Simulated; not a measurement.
## Deformation potentials of Hf2CO2 (MXene monolayer) by GW

Wanted: gap changes of Hf2CO2 (MXene monolayer) under several strains (per length; ions relaxed at each).

Calculated with an electronic-structure code; a semilocal functional, HSE06 and G0W0, plane waves, PAW.

## (1) The structure

The cell holds 5 atoms: 1 C, 2 Hf and 2 O. Its edges and angles: a = 3.275 Å, b = 3.275 Å, c = 32.500 Å, α = 90.0°, β = 90.0°, γ = 120.0°. Vacuum lies along c.

The start is a generated structure, not a measured one. Spin-orbit coupling is left out unless a step names it. The Coulomb interaction is cut off across the vacuum.

## (2) Unstrained: relaxing the ions

A relaxation at this level of theory: leftover forces would pass straight into the levels.

This step: DFT, PBE, plane waves, PAW; PAW set soft_1.

File input.yaml:

```yaml
crystal:
  lattice:
    - [3.2745660449, 0.0, 0.0]
    - [-1.6372830224, 2.8358573812, 0.0]
    - [0.0, 0.0, 32.5]
  atoms:
    - { symbol: C, position: [0.0, 0.0, 0.5] }
    - { symbol: Hf, position: [0.3333333333, 0.6666666667, 0.542428826] }
    - { symbol: Hf, position: [0.6666666667, 0.3333333333, 0.457571174] }
    - { symbol: O, position: [0.6666666667, 0.3333333333, 0.5711778542] }
    - { symbol: O, position: [0.3333333333, 0.6666666667, 0.4288221458] }
  periodic: [true, true, false]
kpoints:
  mp_grid: { grid: [6, 6, 1] }
hamiltonian:
  xc: pbe
  pseudopotentials: { kind: paw, paw: { folder: soft_1 } }
scf:
  occupations: { method: fermi_dirac, width: 0.02 }
relax:
  f_tol: 0.01
```

Launch:

```
> dft run input.yaml --threads 4 --pin off --max-ram 17510MiB --backend cpu --events-out ev --progress --plain --runs-dir out
```

Numbers of over 12 decimals in the logs are rounded to 6 here.

Log:

```text
Engine: dft, aarch64-unknown-linux-gnu
Pseudopotentials: kind: paw
Pseudopotential: C, paw, valence charge 4, recommended cutoff 420 eV (normal), soft_1/C.paw
Pseudopotential: Hf, paw, valence charge 26, recommended cutoff 420 eV (normal), soft_1/Hf.paw
Pseudopotential: O, paw, valence charge 6, recommended cutoff 420 eV (normal), soft_1/O.paw
Functional definition: PBE
  parameter kappa = 0.804
  parameter beta = 0.066725
  exchange = pbe_x(kappa = kappa, mu = beta*pi^2/3)
  correlation = pbe_c(beta = beta)
Crystal: 5 atoms, lattice volume = 301.802 Å³
Basis set: ecut = 420 eV, 6049 PW (Γ), exchange–correlation on 48×48×450 points (8 copies of the dense FFT grid, shifted against one another)
Bands: 41, of which v1, the nominal top of the filled ones, is band 34 counted from 1 (33 counted from 0)
Symmetry: 12 space group operations
Space group: P-3m1 (ITA 164), of the structure as read, at distance tolerance 6.7e-5 Å
k-points: 7 of 36
Non-local potential: C, projectors of the file, l = 0: 2, l = 1: 2, l = 2: 1
Non-local potential: Hf, projectors of the file, l = 0: 3, l = 1: 2, l = 2: 2, l = 3: 3
Non-local potential: O, projectors of the file, l = 0: 2, l = 1: 2, l = 2: 1
PAW form: soft (Blöchl's): semilocal exchange-correlation on the pseudo side does not see the compensation charge
PAW one-centre angular grid: C, 110 points (default); XC on 64 Gauss nodes
PAW one-centre angular grid: Hf, 590 points (default); XC on 64 Gauss nodes
PAW one-centre angular grid: O, 110 points (default); XC on 64 Gauss nodes
Initial density: superposition of atomic densities (neutral atoms: chi_scale 0, normalization atom)
Initial wavefunctions: pseudopotential atomic-orbital guess
Functional: x = pbe(κ = 0.804, μ = 0.219515), c = pbe(β = 0.066725)
SCF iter   1: F=—  HF=-32843.032717 eV  |F-HF|=—  |Δ(HF+E_count)|=         —  Δρ=7.94e-2  dr2=2.40e1  ethr=3.10e-3  ⟨swp⟩=11.3  Hψ=1677  notcnv=0
preconditioner: auto → Resta (q_TF=auto, 2.128 Å⁻¹)  ε∞=2.0  [insulator: Δε(μ)=3.191 eV  Ē_g=17.335 eV  σ=0.020 eV  W_gap=1.00  n_scr=22 (ndim 8)  ℏωp=17.1 eV  f_vac=0.761  D(μ)=0.00/eV (n_scr^D=0)  ε∞_Penn≈2.0  vacuum switching on, ρ_ref=2.2e-2 e/Å³]
SCF iter   2: F=—  HF=-32837.395045 eV  |F-HF|=—  |Δ(HF+E_count)|=    5.64e0  Δρ=4.19e-2  dr2=3.51e0  ethr=3.10e-3  ⟨swp⟩=5.0  Hψ=960  notcnv=0  defer=8
SCF iter   3: F=—  HF=-32836.651375 eV  |F-HF|=—  |Δ(HF+E_count)|=   7.44e-1  Δρ=1.23e-2  dr2=4.17e-1  ethr=3.10e-3  ⟨swp⟩=3.7  Hψ=649  notcnv=0  defer=7
SCF iter   4: F=—  HF=-32836.604222 eV  |F-HF|=—  |Δ(HF+E_count)|=   4.72e-2  Δρ=8.03e-3  dr2=1.61e-1  ethr=6.13e-4  ⟨swp⟩=4.0  Hψ=736  notcnv=0  defer=8
SCF iter   5: F=—  HF=-32836.588281 eV  |F-HF|=—  |Δ(HF+E_count)|=   1.59e-2  Δρ=1.38e-3  dr2=5.49e-3  ethr=2.37e-4  ⟨swp⟩=4.4  Hψ=599  notcnv=0  defer=8
SCF iter   6: F=—  HF=-32836.587308 eV  |F-HF|=—  |Δ(HF+E_count)|=   9.73e-4  Δρ=6.91e-4  dr2=8.85e-4  ethr=8.07e-6  ⟨swp⟩=3.4  Hψ=885  notcnv=0  defer=7
SCF iter   7: F=—  HF=-32836.587256 eV  |F-HF|=—  |Δ(HF+E_count)|=   5.21e-5  Δρ=2.50e-4  dr2=2.58e-4  ethr=1.30e-6  ⟨swp⟩=2.7  Hψ=598  notcnv=0  defer=7
SCF iter   8: F=—  HF=-32836.587228 eV  |F-HF|=—  |Δ(HF+E_count)|=   2.83e-5  Δρ=8.69e-5  dr2=2.73e-5  ethr=3.80e-7  ⟨swp⟩=3.4  Hψ=548  notcnv=0  defer=7
SCF iter   9: F=-32836.587230 eV  HF=-32836.587232 eV  |F-HF|=1.58e-6  |Δ(HF+E_count)|=   4.02e-6  Δρ=2.07e-5  dr2=9.44e-7  ethr=3.68e-9  ⟨swp⟩=15.4  Hψ=2938  notcnv=0
SCF 1 converged in 9 iterations: F = -32836.587230 eV  dr2 = 9.44e-7
[...]
relax step   1: F+E_penalty+E_count = -32836.58723007 eV  Δ(F+E_penalty+E_count) = +0.000e0 eV  max|allowed force component| = 9.685e-3 eV/Å  Δτ_max = 0.0000 Å  (9 SCF iters, dr2 threshold 2.50e-6 eV, accepted)
[...]
SCF 2 converged in 3 iterations: F = -32836.587231 eV  dr2 = 5.98e-8
relax step   2: F+E_penalty+E_count = -32836.58723133 eV  Δ(F+E_penalty+E_count) = -1.266e-6 eV  max|allowed force component| = 9.593e-3 eV/Å  Δτ_max = 0.0000 Å  (3 SCF iters, accepted)
SCF converged after 3 iterations
Free energy (F): -32836.587231 eV
Harris-Foulkes:  -32836.587231 eV  (|F-HF|=4.31e-8)
Internal energy: -32836.587231 eV  (E = F + TS)
E sigma→0 (E₀):  -32836.587231 eV
Fermi energy:    -4.837127 eV
--- Per-component energies (eV) ---
  E_band       = -1461.512650
  E_kinetic    = 1233.519303
  E_local      = -296353.932259  (includes V_loc(G=0)·N_el)
  E_nonlocal   = 253.079737
  E_hartree    = 147187.490312
  E_xc         = -723.006965
  E_vxc        = -749.999469  (∫ρ·V_xc dr)
  E_paw        = -15823.618125  (= ΣΔE_a)
  E_vpaw       = -219.138735  (= ΣTr[D̂ρ^β])
  E_aug_tail   = 0.001622  (compensation charges beyond the density's cutoff)
  E_ewald      = 131389.879144
  E_smearing   = -0.000000  (= −TS)
  E_closure    = 0.000000  (closes the sum)
  Σ components = -32836.587231   (vs F -32836.587231, Δ=0.00e0)
--- Forces (eV/Å), atoms counted from 1 ---
  atom   1  C     -0.00000000     0.00000000     0.00000000
  atom   2  Hf    -0.00000000    -0.00000000    -0.00945311
  atom   3  Hf     0.00000000     0.00000000     0.00945311
  atom   4  O     -0.00000000     0.00000000    -0.00959336
  atom   5  O      0.00000000     0.00000000     0.00959336
  max |Σ_I F_I| component: 4.63e-18 eV/Å
--- Relaxed structure (2 steps of the walk, 2 accepted, 0 SCFs on fresh bases) ---
  F+E_penalty+E_count = -32836.58723133 eV   max|allowed force component| = 9.593e-3 eV/Å
  cell:  # Å, volume = 301.8016 Å³
    - [3.274566, -2.8867563532408502e-11, 0.0]
    - [-1.637283, 2.835857, 0.0]
    - [0.0, 0.0, 32.5]
  atoms:
    - { symbol: C, position: [0.0, 0.0, 0.500000] }
    - { symbol: Hf, position: [0.333333, 0.666667, 0.542429] }
    - { symbol: Hf, position: [0.666667, 0.333333, 0.457571174] }
    - { symbol: O, position: [0.666667, 0.333333, 0.5711778542] }
    - { symbol: O, position: [0.333333, 0.666667, 0.4288221458] }
```

The job ended after 3 s (4 threads of Arm Neoverse V1, shared host; peak memory 0.66 GiB; 10 s of CPU time).

No atom moved by 0.005 Å in the relaxation.

## (3) Unstrained: PBE

Changes to input.yaml since step 2:

```diff
@@ -14,2 +14,5 @@
   mp_grid: { grid: [6, 6, 1] }
+  band_path:
+    path: [[0.0, 0.0, 0.0], [0.5, 0.0, 0.0], [0.3333333333, 0.3333333333, 0.0]]
+    npoints: 1
 hamiltonian:
@@ -19,3 +22,6 @@
   occupations: { method: fermi_dirac, width: 0.02 }
-relax:
-  f_tol: 0.01
+  n_extra_bands: 5
+output:
+  eigenvalues: true
+  forces: true
+  stress: true
```

Log:

```text
[...]
Crystal: 5 atoms, lattice volume = 301.802 Å³
Basis set: ecut = 420 eV, 6049 PW (Γ), exchange–correlation on 48×48×450 points (8 copies of the dense FFT grid, shifted against one another)
Bands: 39, of which v1, the nominal top of the filled ones, is band 34 counted from 1 (33 counted from 0)
Symmetry: 12 space group operations
[...]
k-points: 7 of 36
[...]
SCF iter   1: F=—  HF=-32843.033120 eV  |F-HF|=—  |Δ(HF+E_count)|=         —  Δρ=7.94e-2  dr2=2.40e1  ethr=3.10e-3  ⟨swp⟩=11.1  Hψ=1611  notcnv=0
[...]
SCF iter  10: F=-32836.587231 eV  HF=-32836.587231 eV  |F-HF|=3.10e-8  |Δ(HF+E_count)|=   1.48e-7  Δρ=5.96e-6  dr2=5.07e-8  ethr=1.47e-10  ⟨swp⟩=24.9  Hψ=3372  notcnv=0
SCF 1 converged in 10 iterations: F = -32836.587231 eV  dr2 = 5.07e-8
[...]
NSCF: frozen V_eff on 3 k-points
SCF converged after 10 iterations
Free energy (F): -32836.587231 eV
[...]
Internal energy: -32836.587231 eV  (E = F + TS)
E sigma→0 (E₀):  -32836.587231 eV
Fermi energy:    -4.837050 eV
[...]
--- Forces (eV/Å), atoms counted from 1 ---
  atom   1  C      0.00000000     0.00000000     0.00000000
  atom   2  Hf    -0.00000000    -0.00000000    -0.00937504
  atom   3  Hf     0.00000000     0.00000000     0.00937504
  atom   4  O     -0.00000000     0.00000000    -0.00957816
  atom   5  O      0.00000000     0.00000000     0.00957816
  max |Σ_I F_I| component: 4.63e-18 eV/Å
--- 2D stress c σ (N/m, compression-positive) ---
        0.105837      -0.000000       0.000000
       -0.000000       0.105837       0.000000
        0.000000       0.000000       0.000000
  P = ½ c Tr σ = 0.1058 N/m
--- Band table (eV; the first three rows and the last of 7) ---
  k-point 0: bands = [... 30 lower, -9.5724, -6.7094, -5.3228, -5.3228, -3.0912, -3.0912, -2.7402, -1.4365, ... 1 higher]
  k-point 1: bands = [... 30 lower, -9.2210, -7.0101, -6.3410, -6.0281, -3.5276, -2.2009, -2.1890, -1.3582, ... 1 higher]
  k-point 2: bands = [... 30 lower, -9.3331, -8.0073, -6.7664, -6.5037, -4.0982, -1.7337, -1.1427, -0.8872, ... 1 higher]
  k-point 6: bands = [... 30 lower, -9.2138, -7.7901, -7.7476, -7.7476, -2.7629, -1.7789, -1.7789, -0.8611, ... 1 higher]
```

It took 3 s on 4 threads; peak memory 0.68 GiB; 11 s of CPU time.

Numbers from this step:

* gap: 0.9795 eV
* valence top at: Γ
* conduction bottom at: M
* least direct gap: 2.136 eV
* cell height: 32.5 Å
* thickness between outer atoms: 4.627 Å
* ionisation potential (top face): 5.322 eV
* electron affinity (top face): 4.342 eV

The gap is indirect, with the least direct gap 1.16 eV higher.

## (4) Unstrained: G0W0

G0W0 replaces the xc potential by the self-energy, built once from these orbitals. Only a window of levels is corrected, while the sums run over the empty bands that the input names. This step takes PAW set soft_1 files.

This step: G0W0 on PBE, plane waves, PAW; PAW set soft_1.

input.yaml, the sections that differ from step 3:

```yaml
kpoints:
  mp_grid: { grid: [6, 6, 1] }
scf:
  occupations: { method: fixed }
gw:
  n_empty_bands: 318
  ecut_chi: 60.0
  qp_bands: [v2, c2]
  qp_kpoints: band_edges
  screening: { model: contour_deformation }
# crystal, hamiltonian: as in step 3
# output: removed
```

Log:

```text
[...]
Crystal: 5 atoms, lattice volume = 301.802 Å³
Basis set: ecut = 420 eV, 6049 PW (Γ)
Bands: 41, of which v1, the nominal top of the filled ones, is band 34 counted from 1 (33 counted from 0)
Symmetry: 12 space group operations
[...]
k-points: 7 of 36
[...]
SCF iter   1: F=—  HF=-32843.032655 eV  |F-HF|=—  |Δ(HF+E_count)|=         —  Δρ=7.94e-2  dr2=2.40e1  ethr=3.10e-3  ⟨swp⟩=6.4  Hψ=1381  notcnv=0  defer=33
[...]
SCF iter  10: F=-32836.587471 eV  HF=-32836.587471 eV  |F-HF|=1.98e-9  |Δ(HF+E_count)|=   4.77e-9  Δρ=3.33e-6  dr2=2.42e-8  ethr=1.47e-10  ⟨swp⟩=23.1  Hψ=2327  notcnv=0
SCF 1 converged in 10 iterations: F = -32836.587471 eV  dr2 = 2.42e-8
[...]
G₀W₀ screening: q 1/7
[... further progress lines ...]
SCF converged after 10 iterations
Free energy (F): -32836.587471 eV
[...]
Internal energy: -32836.587471 eV  (E = F + TS)
E sigma→0 (E₀):  -32836.587471 eV
Fermi energy:    -5.322554 eV
[...]
--- Band table (eV; the first three rows and the last of 7) ---
  k-point 0: bands = [... 30 lower, -9.5723, -6.7092, -5.3226, -5.3226, -3.0910, -3.0910, -2.7400, -1.4363 (-1.4363°), ... 3 higher]
  k-point 1: bands = [... 30 lower, -9.2209, -7.0099, -6.3409, -6.0279, -3.5275, -2.2008, -2.1888, -1.3577 (-1.3577°), ... 3 higher]
  k-point 2: bands = [... 30 lower, -9.3330, -8.0071, -6.7662, -6.5035, -4.0980, -1.7335, -1.1425, -0.8871, ... 3 higher]
  k-point 6: bands = [... 30 lower, -9.2137, -7.7899, -7.7475, -7.7475, -2.7628, -1.7788, -1.7788, -0.8610, ... 3 higher]
  ° read free of the cell's end (the report's vacuum.weakly_bound_levels)
--- G₀W₀: contour deformation, 7 samples at zero and on the imaginary axis and 2 off it, 36 q-points, 318 empty bands' worth ---
  eigenvalues of the whole cell's RPA ε∞ on this k-mesh (on a slab, of 1 + 4πα/V) = 1.1659, 3.4670, 3.4670; static W/v taken at q = 0 is 0.492128
  bands read: the sum over 352 bands ends inside a degenerate multiplet in 1 slot, whose members it reads at an even weight; the widest, k=0: bands 352 to 353 (counted from 1) at 1/2 each
  gw.qp_kpoints: band_edges: 6 of 7 stored k-points solved, in 1 pass; an edge of the gap read off the rows below is read off those points alone
    valence top: of the k-points left out ik 5 came nearest to being solved in a further pass, in band 34 (counted from 1, as in the quasiparticle table): it holds the edge there only if its correction is more favourable than any solved in that band by at least 1.735 eV; those differ by 0.206 eV
    conduction bottom: of the k-points left out ik 5 came nearest to being solved in a further pass, in band 35 (counted from 1, as in the quasiparticle table): it holds the edge there only if its correction is more favourable than any solved in that band by at least 0.932 eV; those differ by 0.169 eV
    ik  band        ε_KS         Σx   Σc(E_QP)       V_xc       Z   E_QP_lin       E_QP  E_QP is
     0    33     -5.3226   -19.7724     2.0375   -17.6631  0.7411    -5.3944    -5.3943  root
     0    34     -5.3226   -19.7724     2.0375   -17.6631  0.7411    -5.3944    -5.3943  root
     0    35     -3.0910   -11.6040    -4.3578   -16.8285  0.7544    -2.1962    -2.2243  root
     0    36     -3.0910   -11.6040    -4.3578   -16.8285  0.7544    -2.1962    -2.2243  root
     1    33     -6.3409   -21.4387     2.9872   -18.2229  0.7306    -6.5709    -6.5694  root
     1    34     -6.0279   -18.8279     1.8911   -16.7990  0.7392    -6.1662    -6.1657  root
     1    35     -3.5275   -11.8367    -3.9049   -16.5429  0.7549    -2.7042    -2.7262  root
     1    36     -2.2008   -12.1054    -4.5448   -17.5700  0.7396    -1.2454    -1.2809  root
[...]
6    33     -7.7475   -21.8294     3.6154   -17.9362  0.7081    -8.0285    -8.0253  root
     6    34     -7.7475   -21.8294     3.6154   -17.9362  0.7081    -8.0285    -8.0253  root
     6    35     -2.7628   -11.9952    -4.3863   -17.3021  0.7460    -1.8072    -1.8422  root
     6    36     -1.7788   -10.8199    -4.8108   -16.5027  0.7378    -0.8747    -0.9067  root
```

The job ended after 95 s (4 threads; peak memory 1.9 GiB; 6.1 min of CPU time).

This step gave:

```yaml
bands_summed: 352
plane_waves_in_the_screening_matrix: 317
q_points_in_the_mesh: 36
g0w0_gap_on_the_mesh: 1.803 eV
k_of_the_valence_top: 0, 0, 0
k_of_the_conduction_bottom: 0, -0.5, 0
starting_gap_on_the_mesh: 0.9794 eV
z_at_the_valence_top: 0.7411
z_at_the_conduction_bottom: 0.7542
least_direct_g0w0_gap_on_the_computed_points: 3.088 eV
```

The gap on the mesh goes from 0.98 eV to 1.80 eV, a correction of +0.82 eV. Between the two edge states, bare exchange in place of the xc potential would open the gap by 5.99 eV, and correlation takes back 5.17 eV.

## (5) Unstrained: PBE+SOC

The many-body steps leave out spin-orbit coupling, so its effect is taken from a two-component run, with twice the bands.

This step: DFT, PBE with spin-orbit coupling, plane waves, PAW; PAW set soft_1.

Changes to input.yaml since step 4:

```diff
@@ -14,12 +14,17 @@
   mp_grid: { grid: [6, 6, 1] }
+  band_path:
+    path: [[0.0, 0.0, 0.0], [0.5, 0.0, 0.0], [0.3333333333, 0.3333333333, 0.0]]
+    npoints: 1
 hamiltonian:
   xc: pbe
-  pseudopotentials: { kind: paw, paw: { folder: soft_1 } }
+  pseudopotentials: { kind: paw_fr, paw: { folder: soft_1 } }
 scf:
-  occupations: { method: fixed }
-gw:
-  n_empty_bands: 318
-  ecut_chi: 60.0
-  qp_bands: [v2, c2]
-  qp_kpoints: band_edges
-  screening: { model: contour_deformation }
+  occupations: { method: fermi_dirac, width: 0.02 }
+  n_extra_bands: 10
+magnetization:
+  noncollinear: true
+  spin_orbit: true
+output:
+  eigenvalues: true
+  forces: true
+  stress: true
```

Log:

```text
[...]
non-collinear run that drives no moment, with spin-orbit: no starting moment large enough to seed its density (crystal.atoms[].spin), no starting occupations that ask for one, no magnetisation constraint and no magnetic field, so the semilocal B_xc is pinned to zero
Crystal: 5 atoms, lattice volume = 301.802 Å³
Basis set: ecut = 420 eV, 6049 PW (Γ), exchange–correlation on 48×48×450 points (8 copies of the dense FFT grid, shifted against one another)
Bands: 78, of which v1, the nominal top of the filled ones, is band 68 counted from 1 (67 counted from 0)
Symmetry: 12 space group operations + 12 with time reversal
[...]
k-points: 7 of 36
Projection manifold: j_resolved (fully-relativistic pseudo-atomic orbitals)
[...]
atom   1  C      0.00000000    -0.00000000     0.00000000
  atom   2  Hf    -0.00000000    -0.00000000    -0.02773631
  atom   3  Hf     0.00000000     0.00000000     0.02773631
  atom   4  O     -0.00000000    -0.00000000    -0.01677994
  atom   5  O      0.00000000     0.00000000     0.01677994
  max |Σ_I F_I| component: 4.16e-17 eV/Å
--- 2D stress c σ (N/m, compression-positive) ---
       -0.145994       0.000000       0.000000
       -0.000000      -0.145994      -0.000000
        0.000000       0.000000       0.000000
  P = ½ c Tr σ = -0.1460 N/m
--- Band table (eV; the first three rows and the last of 7) ---
  k-point 0: bands = [... 64 lower, -5.3657, -5.3657, -5.2849, -5.2849, -3.1492, -3.1492, -3.0953, -3.0953, ... 6 higher]
  k-point 1: bands = [... 64 lower, -6.3434, -6.3434, -6.0254, -6.0254, -3.5298, -3.5298, -2.2670, -2.2670, ... 6 higher]
  k-point 2: bands = [... 64 lower, -6.7822, -6.7822, -6.4735, -6.4735, -4.0953, -4.0953, -1.7507, -1.7507, ... 6 higher]
  k-point 6: bands = [... 64 lower, -7.7626, -7.7626, -7.6226, -7.6226, -2.7628, -2.7628, -1.7903, -1.7903, ... 6 higher]
[key lines of the parts left out:]
SCF converged after 12 iterations
Magnetization: |M| = 0.0000 μB,  M = (+0.0000, +0.0000, +0.0000) μB
Free energy (F): -32873.866663 eV
Fermi energy:    -4.823487 eV
```

Run time: 23 s. Hardware: 4 threads; peak memory 1.7 GiB.

This step gave:

- gap: 0.9445 eV
- valence top at: Γ
- conduction bottom at: M
- least direct gap: 2.089 eV
- cell height: 32.5 Å
- thickness between outer atoms: 4.627 Å
- ionisation potential (top face): 5.284 eV
- electron affinity (top face): 4.340 eV

The gap stands −0.04 eV against PBE.

## (6) Unstrained: HSE06

HSE06 mixes in a quarter of exact exchange at short range. Exchange couples all pairs of k points, which makes a full band path dear, so levels are read on the mesh and at chosen points.

This step: DFT, HSE06, plane waves, PAW; PAW set soft_1.

input.yaml, the sections that differ from step 5:

```yaml
hamiltonian:
  xc: hse06
  pseudopotentials: { kind: paw, paw: { folder: soft_1 } }
scf:
  occupations: { method: fixed }
  n_extra_bands: 5
output:
  eigenvalues: true
# crystal, kpoints: as in step 5
# magnetization: removed
```

Log:

```text
[...]
davidson cushion auto → on  (no smearing: the cushion is to keep the highest requested band from converging to the state above it; pin scf.eigensolver.cushion to override)
Crystal: 5 atoms, lattice volume = 301.802 Å³
Basis set: ecut = 420 eV, 6049 PW (Γ)
Bands: 39, of which v1, the nominal top of the filled ones, is band 34 counted from 1 (33 counted from 0)
Symmetry: 12 space group operations
[...]
k-points: 7 of 36
[...]
k-point 0: bands = [... 30 lower, -10.7936, -7.4709, -5.8925, -5.8925, -2.6806, -2.6806, -2.4016, -0.9442, ... 1 higher]
  k-point 1: bands = [... 30 lower, -10.4335, -7.6889, -7.1206, -6.6180, -3.2028, -1.7482, -1.7178, -0.9038, ... 1 higher]
  k-point 2: bands = [... 30 lower, -10.5600, -8.9274, -7.5685, -7.1794, -3.8668, -1.1651, -0.5436, -0.2760, ... 1 higher]
  k-point 6: bands = [... 30 lower, -10.4330, -8.6879, -8.6879, -8.6571, -2.3131, -1.2329, -1.2329, -0.2197, ... 1 higher]
  the weakly bound empty levels are not read free of the cell's end (exact_exchange)
[key lines of the parts left out:]
Free energy (F): -32837.031570 eV
Fermi energy:    -5.892459 eV
```

It took 73 s on 4 threads; peak memory 4.5 GiB.

Numbers from this step:

```yaml
gap: 1.745 eV
valence_top_at: Γ
conduction_bottom_at: M
least_direct_gap: 3.045 eV
ionisation_potential_top_face: 5.892 eV
electron_affinity_top_face: 4.147 eV
```

The gap stands +0.77 eV against PBE.

(Part 1 of 4 ends here.)

[Paths, hosts, dates, memory and timing lines, banners, echoed tables and standing remarks are left out of the program output.]

[Logs are printed without paths, hosts, clocks, repeated set-up lines and the standing remarks that a program may print on its own settings, such as how far it seeks lower states.]

[Runs of the session that timed out or met a known fault of the program may be left out.]

[Cells called generated may have been cut or substituted from an entry of the Crystallography Open Database or the Materials Project.]

[Hosts, paths, dates, database ids (printed as entryN), source tags and the programs' standing remarks are cut or masked in the printed files.]
